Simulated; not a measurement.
# One crystal, many levels of theory: WSeS (P-3m1)

Wanted: a ladder of band gaps for WSeS (P-3m1), from density functionals to G0W0.

Program: an electronic-structure code. Level of theory: density functionals, hybrids and G0W0, plane waves, PAW. Results are calculated unless marked as measured.

## Step 1: The structure

The structure is trigonal, space group P-3m1 (No. 164). The conventional cell has a = 3.248 Å, b = 3.248 Å, c = 13.459 Å, α = 90.00°, β = 90.00°, γ = 120.00°. Nearest to W lie 3 S at 2.42 Å and 3 Se at 2.53 Å. Nearest to Se lie 3 W at 2.53 Å. S has 3 W at 2.42 Å nearest. Farther neighbours and most contacts between anions are not listed.

The cell and positions are those that the Materials Project relaxed with its own functionals (PBE, PBE+U or r2SCAN), kept fixed. At the settings of the band run the largest force is still 0.34 eV/Å. Spin-orbit coupling is left out unless a step names it.

The logs state that the PAW files were generated under PBE.

## Step 2: LDA on the 12×12×2 mesh

Levels along a band path and on the mesh show where this functional puts the band edges.

This step: DFT, LDA, plane waves, PAW; PAW set soft_1.

Contents of input.yaml:

```yaml
crystal:
  lattice:
    - [3.2481130316, 0.0, 0.0]
    - [-1.6240565158, 2.8129483997, 0.0]
    - [0.0, 0.0, 13.4587627587]
  atoms:
    - { symbol: W, position: [0.33333333, 0.66666667, 0.25684664] }
    - { symbol: W, position: [0.66666667, 0.33333333, 0.74315336] }
    - { symbol: Se, position: [0.33333333, 0.66666667, 0.86927589] }
    - { symbol: Se, position: [0.66666667, 0.33333333, 0.13072411] }
    - { symbol: S, position: [0.66666667, 0.33333333, 0.37023793] }
    - { symbol: S, position: [0.33333333, 0.66666667, 0.62976207] }
kpoints:
  mp_grid: { grid: [12, 12, 2] }
  band_path:
    path:
      - [[0.0, 0.0, 0.0], [0.5, 0.0, 0.0], [0.33333333, 0.33333333, 0.0], [0.0, 0.0, 0.0], [0.0, 0.0, 0.5], [0.5, 0.0, 0.5], [0.33333333, 0.33333333, 0.5], [0.0, 0.0, 0.5]]
      - [[0.5, 0.0, 0.5], [0.5, 0.0, 0.0]]
      - [[0.33333333, 0.33333333, 0.5], [0.33333333, 0.33333333, 0.0]]
    npoints: 10
hamiltonian:
  xc: lda
  pseudopotentials: { kind: paw, paw: { folder: soft_1 }, xc_functional: pbe }
scf:
  occupations: { method: fermi_dirac, width: 0.02 }
  n_extra_bands: 6
output:
  eigenvalues: true
  forces: true
  stress: true
  write_density: true
  write_potential: true
  elf: true
  volumetric_format: npy
```

Run with:

```bash
> dft run input.yaml --threads 4 --pin off --max-ram 138240MiB --backend cuda --events-out ev --progress --plain --runs-dir out --devices 1 --max-vram 26GiB
```

Numbers of over 12 decimals in the logs are rounded to 6 here.

The program printed:

```text
scf.n_extra_bands = 6 over 36 filled bands (N_el = 72.0): the run solves 42 bands
GPUs: using 1 of 1 available (devices: 1).
Engine: dft, x86_64-unknown-linux-gnu
Pseudopotentials: kind: paw
Pseudopotential: W, paw, valence charge 14, recommended cutoff 420 eV (normal), soft_1/W.paw
Pseudopotential: Se, paw, valence charge 16, recommended cutoff 420 eV (normal), soft_1/Se.paw
Pseudopotential: S, paw, valence charge 6, recommended cutoff 420 eV (normal), soft_1/S.paw
Functional definition: SPW92
  exchange = slater_x
  correlation = pw_c
device memory: the entry about to start is reckoned to put 3.4 GiB on a device that reports 56.3 GiB free (of which the cap on the GPU budget leaves the run 26.0 GiB)
GPU FFT provider: cuFFT
GPU libraries: cuBLAS 13.8.2, cuFFT 12.4.0, cuSOLVER 12.3.4
Crystal: 6 atoms, lattice volume = 122.970 Å³
Basis set: ecut = 420 eV, 2457 PW (Γ)
Bands: 42, of which v1, the nominal top of the filled ones, is band 36 counted from 1 (35 counted from 0)
Symmetry: 12 space group operations
Space group: P-3m1 (ITA 164), of the structure as read, at distance tolerance 5.0e-5 Å
k-points: 38 of 288
Non-local potential: W, projectors of the file, l = 0: 3, l = 1: 2, l = 2: 2, l = 3: 1
Non-local potential: Se, projectors of the file, l = 0: 2, l = 1: 2, l = 2: 3, l = 3: 1
Non-local potential: S, projectors of the file, l = 0: 2, l = 1: 2, l = 2: 1
PAW form: soft (Blöchl's): semilocal exchange-correlation on the pseudo side does not see the compensation charge
PAW frozen core: W, regenerated for the run's functional, and the local potential with it (the file was generated under x = pbe(κ = 0.804, μ = 0.219515), c = pbe(β = 0.066725))
PAW frozen core: Se, regenerated for the run's functional, and the local potential with it (the file was generated under x = pbe(κ = 0.804, μ = 0.219515), c = pbe(β = 0.066725))
PAW frozen core: S, regenerated for the run's functional, and the local potential with it (the file was generated under x = pbe(κ = 0.804, μ = 0.219515), c = pbe(β = 0.066725))
PAW one-centre angular grid: W, 590 points (default); XC on 64 Gauss nodes
PAW one-centre angular grid: Se, 590 points (default); XC on 64 Gauss nodes
PAW one-centre angular grid: S, 110 points (default); XC on 64 Gauss nodes
Initial density: superposition of atomic densities (chi_scale 0.1, normalization cell, long waves kept (reshape's long-wave potential 0.13 eV rms))
Initial wavefunctions: pseudopotential atomic-orbital guess
GPU buffer pool allocated for 51840 grid points (all kernels)
GPU transforms: local potential and band sums: pruned to the plane-wave sphere, on 24×24×90
Functional: x = slater, c = lda
SCF iter   1: F=—  HF=-32772.542327 eV  |F-HF|=—  |Δ(HF+E_count)|=         —  Δρ=3.63e-2  dr2=5.95e0  ethr=3.10e-3  ⟨swp⟩=7.6  Hψ=6603  notcnv=0
preconditioner: auto → Resta (q_TF=auto, 2.495 Å⁻¹)  ε∞=7.2  [insulator: Δε(μ)=0.875 eV  Ē_g=8.093 eV  σ=0.020 eV  W_gap=1.00  n_scr=40 (ndim 8)  ℏωp=20.1 eV  f_vac=0.062  D(μ)=0.00/eV (n_scr^D=0)  ε∞_Penn≈7.2]
SCF iter   2: F=—  HF=-32771.665407 eV  |F-HF|=—  |Δ(HF+E_count)|=   8.77e-1  Δρ=2.16e-2  dr2=9.10e-1  ethr=3.10e-3  ⟨swp⟩=3.0  Hψ=2547  notcnv=0
SCF iter   3: F=—  HF=-32771.422911 eV  |F-HF|=—  |Δ(HF+E_count)|=   2.42e-1  Δρ=7.95e-3  dr2=2.62e-1  ethr=1.26e-3  ⟨swp⟩=2.4  Hψ=2392  notcnv=0
SCF iter   4: F=—  HF=-32771.369665 eV  |F-HF|=—  |Δ(HF+E_count)|=   5.32e-2  Δρ=2.39e-3  dr2=1.15e-2  ethr=3.64e-4  ⟨swp⟩=3.0  Hψ=2721  notcnv=0
SCF iter   5: F=—  HF=-32771.366867 eV  |F-HF|=—  |Δ(HF+E_count)|=   2.80e-3  Δρ=1.04e-3  dr2=2.77e-3  ethr=1.60e-5  ⟨swp⟩=2.1  Hψ=3120  notcnv=0
SCF iter   6: F=—  HF=-32771.366616 eV  |F-HF|=—  |Δ(HF+E_count)|=   2.50e-4  Δρ=3.68e-4  dr2=2.12e-4  ethr=3.85e-6  ⟨swp⟩=2.0  Hψ=2855  notcnv=0
SCF iter   7: F=—  HF=-32771.366636 eV  |F-HF|=—  |Δ(HF+E_count)|=   1.97e-5  Δρ=1.42e-4  dr2=6.63e-5  ethr=2.94e-7  ⟨swp⟩=2.4  Hψ=2941  notcnv=0
SCF iter   8: F=—  HF=-32771.366804 eV  |F-HF|=—  |Δ(HF+E_count)|=   1.68e-4  Δρ=4.96e-5  dr2=5.04e-6  ethr=9.21e-8  ⟨swp⟩=2.0  Hψ=2801  notcnv=0
SCF iter   9: F=—  HF=-32771.366805 eV  |F-HF|=—  |Δ(HF+E_count)|=   1.65e-6  Δρ=1.56e-5  dr2=5.75e-7  ethr=7.01e-9  ⟨swp⟩=2.1  Hψ=3031  notcnv=0
SCF iter  10: F=-32771.366805 eV  HF=-32771.366805 eV  |F-HF|=4.93e-9  |Δ(HF+E_count)|=   1.09e-7  Δρ=3.54e-6  dr2=1.76e-8  ethr=1.39e-10  ⟨swp⟩=12.2  Hψ=14821  notcnv=0
SCF 1 converged in 10 iterations: F = -32771.366805 eV  dr2 = 1.76e-8
[...]
device memory: the entry about to start is reckoned to put 5.5 GiB on a device that reports 55.7 GiB free (of which the cap on the GPU budget leaves the run 26.0 GiB)
NSCF: frozen V_eff on 93 k-points, pencils in batches of 32, up to order 188
SCF converged after 10 iterations
Free energy (F): -32771.366805 eV
Harris-Foulkes:  -32771.366805 eV  (|F-HF|=4.93e-9)
Internal energy: -32771.366805 eV  (E = F + TS)
E sigma→0 (E₀):  -32771.366805 eV
Fermi energy:    11.059567 eV
--- Per-component energies (eV) ---
  E_band       = -1168.798766
  E_kinetic    = 1279.453067
  E_local      = -10873.123195  (includes V_loc(G=0)·N_el)
  E_nonlocal   = -668.198050
  E_hartree    = 5323.578909
  E_xc         = -878.052048
  E_vxc        = -810.645928  (∫ρ·V_xc dr)
  E_paw        = -21894.133207  (= ΣΔE_a)
  E_vpaw       = -743.440122  (= ΣTr[D̂ρ^β])
  E_aug_tail   = -0.000454  (compensation charges beyond the density's cutoff)
  E_ewald      = -5066.199442
  E_core_change = 5.307614  (= ΣΔE_core)
  E_smearing   = -0.000000  (= −TS)
  E_closure    = 0.000000  (closes the sum)
  Σ components = -32771.366805   (vs F -32771.366805, Δ=0.00e0)
--- Forces (eV/Å), atoms counted from 1 ---
  atom   1  W     -0.00000000     0.00000000     0.02256050
  atom   2  W     -0.00000000    -0.00000000    -0.02256050
  atom   3  Se    -0.00000000     0.00000000    -0.31209630
  atom   4  Se     0.00000000    -0.00000000     0.31209630
  atom   5  S     -0.00000000    -0.00000000    -0.33704659
  atom   6  S      0.00000000     0.00000000     0.33704659
  max |Σ_I F_I| component: 5.55e-17 eV/Å
--- Stress (GPa, compression-positive) ---
       -5.877721       0.000000      -0.000000
       -0.000000      -5.877721       0.000000
       -0.000000       0.000000      -4.253876
  P = ⅓ Tr σ = -5.3364 GPa (-53.364 kbar)
--- Band table (eV; the first three rows and the last of 38) ---
  k-point 0: bands = [... 32 lower, 8.7954, 8.8372, 9.6851, 10.5556, 13.0184, 13.0184, 13.0320, 13.0320, ... 2 higher]
  k-point 1: bands = [... 32 lower, 8.7884, 8.7884, 10.0759, 10.4426, 13.0165, 13.0165, 13.0316, 13.0316, ... 2 higher]
  k-point 2: bands = [... 32 lower, 8.7209, 9.1799, 9.6985, 10.4055, 12.8094, 12.8644, 12.9107, 13.0484, ... 2 higher]
  k-point 37: bands = [... 32 lower, 7.8327, 7.8327, 10.0434, 10.1050, 11.7501, 11.7501, 13.0983, 13.2140, ... 2 higher]
```

The job ended after 7.2 s (1 × NVIDIA H100 80GB HBM3 (shared by 3 runs) with 4 threads of AMD EPYC 7R13 (Zen 3), shared host; peak memory 0.99 GiB; 6.7 s of CPU time).

Reading the cycles: dr2 is the Hartree energy of the density residual (eV), the measure of convergence; HF is the Harris–Foulkes estimate of the energy, which meets the free energy F at convergence.

Numbers from this step:

```
pressure             : -5.336 GPa
filled bands         : 36
gap                  : 1.044 eV
valence top at       : Γ
conduction bottom at : k = (0.167, 0.167, 0.000)
least direct gap     : 1.609 eV
```

Over mesh and path the gap is 1.044 eV, from k = Γ to k = (0.167, 0.167, 0.000). The least direct gap found is 1.609 eV, at k = (0.333, 0.333, 0.000). The pressure in this cell is -5 GPa; the cell is kept.

## Step 3: LDA+SOC on the 12×12×2 mesh

This run has two-component orbitals with spin-orbit coupling.

This step: DFT, LDA with spin-orbit coupling, plane waves, PAW; PAW set soft_1.

Contents of input.yaml:

```yaml
crystal:
  lattice:
    - [3.2481130316, 0.0, 0.0]
    - [-1.6240565158, 2.8129483997, 0.0]
    - [0.0, 0.0, 13.4587627587]
  atoms:
    - { symbol: W, position: [0.33333333, 0.66666667, 0.25684664] }
    - { symbol: W, position: [0.66666667, 0.33333333, 0.74315336] }
    - { symbol: Se, position: [0.33333333, 0.66666667, 0.86927589] }
    - { symbol: Se, position: [0.66666667, 0.33333333, 0.13072411] }
    - { symbol: S, position: [0.66666667, 0.33333333, 0.37023793] }
    - { symbol: S, position: [0.33333333, 0.66666667, 0.62976207] }
kpoints:
  mp_grid: { grid: [12, 12, 2] }
  band_path:
    path:
      - [0.0, 0.0, 0.0]
      - [0.5, 0.0, 0.0]
      - [0.33333333, 0.33333333, 0.0]
      - [0.0, 0.0, 0.5]
      - [0.5, 0.0, 0.5]
      - [0.33333333, 0.33333333, 0.5]
      - [0.1666666667, 0.1666666667, 0.0]
    npoints: 1
hamiltonian:
  xc: lda
  pseudopotentials: { kind: paw_fr, paw: { folder: soft_1 }, xc_functional: pbe }
scf:
  occupations: { method: fermi_dirac, width: 0.02 }
  n_extra_bands: 12
magnetization:
  noncollinear: true
  spin_orbit: true
output:
  eigenvalues: true
  forces: true
  stress: true
```

The program printed:

```text
[...]
GPUs: using 1 of 1 available (devices: 1).
[...]
non-collinear run that drives no moment, with spin-orbit: no starting moment large enough to seed its density (crystal.atoms[].spin), no starting occupations that ask for one, no magnetisation constraint and no magnetic field, so the semilocal B_xc is pinned to zero
[...]
GPU FFT provider: cuFFT
GPU libraries: cuBLAS 13.8.2, cuFFT 12.4.0, cuSOLVER 12.3.4
Crystal: 6 atoms, lattice volume = 122.970 Å³
Basis set: ecut = 420 eV, 2457 PW (Γ)
Bands: 84, of which v1, the nominal top of the filled ones, is band 72 counted from 1 (71 counted from 0)
Symmetry: 12 space group operations + 12 with time reversal
[...]
k-points: 38 of 288
Projection manifold: j_resolved (fully-relativistic pseudo-atomic orbitals)
[...]
atom   2  W      0.00000000    -0.00000000    -0.03025485
  atom   3  Se    -0.00000000     0.00000000    -0.30056001
  atom   4  Se     0.00000000    -0.00000000     0.30056001
  atom   5  S     -0.00000000    -0.00000000    -0.33368276
  atom   6  S      0.00000000     0.00000000     0.33368276
  max |Σ_I F_I| component: 1.11e-16 eV/Å
--- Stress (GPa, compression-positive) ---
       -5.867576      -0.000000      -0.000000
       -0.000000      -5.867576       0.000000
       -0.000000       0.000000      -4.197379
  P = ⅓ Tr σ = -5.3108 GPa (-53.108 kbar)
--- Band table (eV; the first three rows and the last of 38) ---
  k-point 0: bands = [... 68 lower, 9.7394, 9.7394, 10.5911, 10.5911, 12.9155, 12.9155, 12.9349, 12.9349, ... 8 higher]
  k-point 1: bands = [... 68 lower, 10.1320, 10.1320, 10.4680, 10.4680, 12.9235, 12.9235, 12.9256, 12.9256, ... 8 higher]
  k-point 2: bands = [... 68 lower, 9.7415, 9.7415, 10.4358, 10.4358, 12.7385, 12.7385, 12.8180, 12.8180, ... 8 higher]
  k-point 37: bands = [... 68 lower, 9.8617, 9.8617, 10.3127, 10.3127, 11.7181, 11.7181, 11.7474, 11.7474, ... 8 higher]
[key lines of the parts left out:]
SCF converged after 10 iterations
Magnetization: |M| = 0.0000 μB,  M = (+0.0000, +0.0000, +0.0000) μB
Free energy (F): -32818.962976 eV
Fermi energy:    11.069656 eV
```

It took 15 s on 1 × NVIDIA H100 80GB HBM3 (shared by 3 runs) with 4 threads; peak memory 1 GiB; 34 s of CPU time.

Numbers from this step:

```yaml
pressure: -5.311 GPa
gap: 0.9929 eV
valence_top_at: Γ
conduction_bottom_at: k = (0.167, 0.167, 0.000)
least_direct_gap: 1.392 eV
```

Over mesh and listed points the gap is 0.993 eV, from k = Γ to k = (0.167, 0.167, 0.000). The least direct gap found is 1.392 eV, at k = (0.333, 0.333, 0.000). The pressure in this cell is -5 GPa; the cell is kept. LDA+SOC against LDA: 0.993 − 1.044 = −0.051 eV, with the same mesh, set of files (read in its fully relativistic form for the spin-orbit run) and cutoff, and both edges at the same k points. The spin-orbit run sees mesh and listed points alone, so its gap is an upper bound: the coupling can move an edge off these points, and the change over the zone, its sign included where it is small, is not known.

## Step 4: HSE06 on the 6×6×2 mesh

HSE06 mixes in a quarter of exact exchange at short range.

This step: DFT, HSE06, plane waves, PAW; PAW set soft_1.

Changes to input.yaml since step 3:

```diff
@@ -13,3 +13,3 @@
 kpoints:
-  mp_grid: { grid: [12, 12, 2] }
+  mp_grid: { grid: [6, 6, 2] }
   band_path:
@@ -25,13 +25,8 @@
 hamiltonian:
-  xc: lda
-  pseudopotentials: { kind: paw_fr, paw: { folder: soft_1 }, xc_functional: pbe }
+  xc: hse06
+  pseudopotentials: { kind: paw, paw: { folder: soft_1 } }
 scf:
-  occupations: { method: fermi_dirac, width: 0.02 }
-  n_extra_bands: 12
-magnetization:
-  noncollinear: true
-  spin_orbit: true
+  occupations: { method: fixed }
+  n_extra_bands: 6
 output:
   eigenvalues: true
-  forces: true
-  stress: true
```

The program printed:

```text
[...]
GPUs: using 1 of 1 available (devices: 1).
[...]
davidson cushion auto → on  (no smearing: the cushion is to keep the highest requested band from converging to the state above it; pin scf.eigensolver.cushion to override)
[...]
GPU FFT provider: cuFFT
GPU libraries: cuBLAS 13.8.2, cuFFT 12.4.0, cuSOLVER 12.3.4
Crystal: 6 atoms, lattice volume = 122.970 Å³
Basis set: ecut = 420 eV, 2457 PW (Γ)
[...]
Fermi energy:    10.508259 eV
[...]
--- Band table (eV; the first three rows and the last of 14) ---
  k-point 0: bands = [... 32 lower, 8.5612, 8.5612, 9.6207, 10.5083, 13.6725, 13.6725, 13.6886, 13.6886, ... 2 higher]
  k-point 1: bands = [... 32 lower, 8.5533, 8.5533, 10.0272, 10.3568, 13.6690, 13.6690, 13.6898, 13.6898, ... 2 higher]
  k-point 2: bands = [... 32 lower, 8.1645, 8.7923, 9.4829, 9.8225, 12.7230, 13.2698, 13.3860, 13.4408, ... 2 higher]
  k-point 13: bands = [... 32 lower, 7.3475, 7.3475, 10.0216, 10.0811, 12.2122, 12.2122, 13.8090, 13.9772, ... 2 higher]
[key lines of the parts left out:]
Free energy (F): -33524.092368 eV
```

Elapsed: 20 s, on 1 × NVIDIA H100 80GB HBM3 (shared by 3 runs) with 4 threads; peak memory 1.4 GiB; 42 s of CPU time.

This step gave:

* gap: 1.647 eV
* valence top at: Γ
* conduction bottom at: k = (0.167, 0.167, 0.000)
* least direct gap: 2.094 eV
* exact-exchange fraction: 0.25

Over mesh and listed points the gap is 1.647 eV, from k = Γ to k = (0.167, 0.167, 0.000). The least direct gap found is 2.094 eV, at k = (0.333, 0.333, 0.000). HSE06 against LDA: 1.647 − 1.044 = +0.603 eV. The runs also differ in mesh (12×12×2 and 6×6×2), so how much of this comes from the functional alone is not known.

## Step 5: HSE06+SOC on the 6×6×2 mesh

This step: DFT, HSE06 with spin-orbit coupling, plane waves, PAW; PAW set soft_1.

Changes to input.yaml since step 4:

```diff
@@ -26,6 +26,9 @@
   xc: hse06
-  pseudopotentials: { kind: paw, paw: { folder: soft_1 } }
+  pseudopotentials: { kind: paw_fr, paw: { folder: soft_1 } }
 scf:
   occupations: { method: fixed }
-  n_extra_bands: 6
+  n_extra_bands: 12
+magnetization:
+  noncollinear: true
+  spin_orbit: true
 output:
```

The program printed:

```text
[...]
GPUs: using 1 of 1 available (devices: 1).
[...]
GPU FFT provider: cuFFT
GPU libraries: cuBLAS 13.8.2, cuFFT 12.4.0, cuSOLVER 12.3.4
Crystal: 6 atoms, lattice volume = 122.970 Å³
Basis set: ecut = 420 eV, 2457 PW (Γ)
Bands: 84, of which v1, the nominal top of the filled ones, is band 72 counted from 1 (71 counted from 0)
Symmetry: 12 space group operations + 12 with time reversal
[...]
--- Band table (eV; the first three rows and the last of 14) ---
  k-point 0: bands = [... 68 lower, 9.6842, 9.6842, 10.5524, 10.5524, 13.5613, 13.5613, 13.5817, 13.5817, ... 8 higher]
  k-point 1: bands = [... 68 lower, 10.0921, 10.0921, 10.3905, 10.3905, 13.5694, 13.5694, 13.5717, 13.5717, ... 8 higher]
  k-point 2: bands = [... 68 lower, 9.5165, 9.5165, 9.8537, 9.8537, 12.7063, 12.7063, 13.2070, 13.2070, ... 8 higher]
  k-point 13: bands = [... 68 lower, 9.7999, 9.7999, 10.3396, 10.3396, 12.1931, 12.1931, 12.1947, 12.1947, ... 8 higher]
[key lines of the parts left out:]
Magnetization: |M| = 0.0000 μB,  M = (+0.0000, +0.0000, +0.0000) μB
Free energy (F): -33534.572840 eV
Fermi energy:    10.552442 eV
```

Run time: 89 s. Hardware: 1 × NVIDIA H100 80GB HBM3 (shared by 3 runs) with 4 threads; peak memory 2.7 GiB.

This step gave:

| Item | Value |
| --- | --- |
| gap | 1.581 eV |
| valence top at | Γ |
| conduction bottom at | k = (0.167, 0.167, 0.000) |
| least direct gap | 1.844 eV |
| exact-exchange fraction | 0.25 |

Over mesh and listed points the gap is 1.581 eV, from k = Γ to k = (0.167, 0.167, 0.000). The least direct gap found is 1.844 eV, at k = (0.333, 0.333, 0.000). HSE06+SOC against HSE06: 1.581 − 1.647 = −0.066 eV, with the same mesh, set of files (read in its fully relativistic form for the spin-orbit run) and cutoff, and both edges at the same k points. The spin-orbit run sees mesh and listed points alone, so its gap is an upper bound: the coupling can move an edge off these points, and the change over the zone, its sign included where it is small, is not known.

(Part 1 of 2 ends here.)

[Paths, hosts, dates, memory and timing lines, banners, echoed tables and standing remarks are left out of the program output.]

[Logs are printed without paths, hosts, clocks, repeated set-up lines and the standing remarks that a program may print on its own settings, such as how far it seeks lower states.]

[Runs of the session that timed out or met a known fault of the program may be left out.]

[Cells called generated may have been cut or substituted from an entry of the Crystallography Open Database or the Materials Project.]

[Hosts, paths, dates, database ids (printed as entryN), source tags and the programs' standing remarks are cut or masked in the printed files.]

[Where an RPA ε∞ is given, it is that of the G0W0 mesh and is not shown converged in it. Names of k-points follow the symmetry that the program found, which can be lower than the space group named. Band edges on a path are those of the sampled points; other points can move an edge, and change direct to indirect where valleys lie close.]

[Hybrid gaps are those of their k-mesh and are not shown converged in it.]
